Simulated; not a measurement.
# ZrN/WSe2/Mg: predicting the current at a higher bias

How it was computed: unnamed code, plane waves with PAW datasets, PBE. The lower electrode is ZrN (rock salt 111), the upper Mg (hcp 0001) and the barrier 6 atomic planes of WSe2 (2H layers), 15.2 Å between the electrodes' last planes; the interfaces come from a short slab relaxed first (with D3(BJ) where the barrier is layered). Density and potential are solved under bias with the ions held; a positive bias raises the lower lead's Fermi level. The zero-bias conductance is G₀ = 4.06e13 S/m². The mesh check is the change of the current on every other mesh point.

Runs in hand:

```tsv
V (V)	J (ampere/m²)	J / G₀V	mesh check (%)	lead misfit (meV)
−0.50	−1.25e13	0.6173	9	98
+0.50	1.76e13	0.8659	15	93
```

**Question.** Write J = G₀V (1 + aV + bV²), the first terms of a series in the bias, fix a and b from the two rows, and predict J at +1.5 V.

A: The odd part gives a = (0.8659 − 0.6173) / (2 × 0.5) = 0.249 V⁻¹, and the even part b = ((0.8659 + 0.6173) / 2 − 1) / 0.5² = −1.034 V⁻². At 1.5 V the bracket is 1 + (0.373) + (−2.326) = −0.953, so J = −5.80e13 ampere/m².

**The withheld run.** The run gave 7.09e13 ampere/m² (J / G₀V = 1.164), with a mesh check of 5 %. The series gives a current of the wrong sign, so it fails outright. A simple tunnel barrier gives b > 0; here it is negative. Whether higher terms of the series or mesh errors of the fitted rows make the miss wasn't traced.

Caveats: The interfaces are ideal, one cell wide, strained to a common net and relaxed from one registry with their symmetry kept. No spin-orbit coupling, phonons, disorder or image charges enter. The rows shown are chosen by tests on error estimates (under 100 to 120 %), lead steps (under 150 meV, though the program warns over 25), intact interfaces and, for fits, a steady trend in the rows shown; the data set holds 87 series of this kind, and not all pass.

Measured cost of this study's runs, whether or not they are used above (cutoff 420 eV), all on 4 threads of Arm Neoverse V1, shared host:

| run | level | formula | atoms | k-mesh | wall time |
| --- | --- | --- | --- | --- | --- |
| cell relaxation | PBE+D3(BJ) | ZrN | 6 | 12×12×4 | 14 s |
| cell relaxation | PBE+D3(BJ) | Mg | 2 | 12×12×6 | 2.2 s |
| relaxation of atoms | PBE+D3(BJ) | Mg2ZrWSe2N | 14 | 8×8×1 | 94 s |
| SCF and current under bias | PBE | Mg11Zr8W2Se4N8 | 33 | 12×12×1 | 41 min |

[Logs are printed without paths, hosts, clocks, repeated set-up lines and the standing remarks that a program may print on its own settings, such as how far it seeks lower states.]
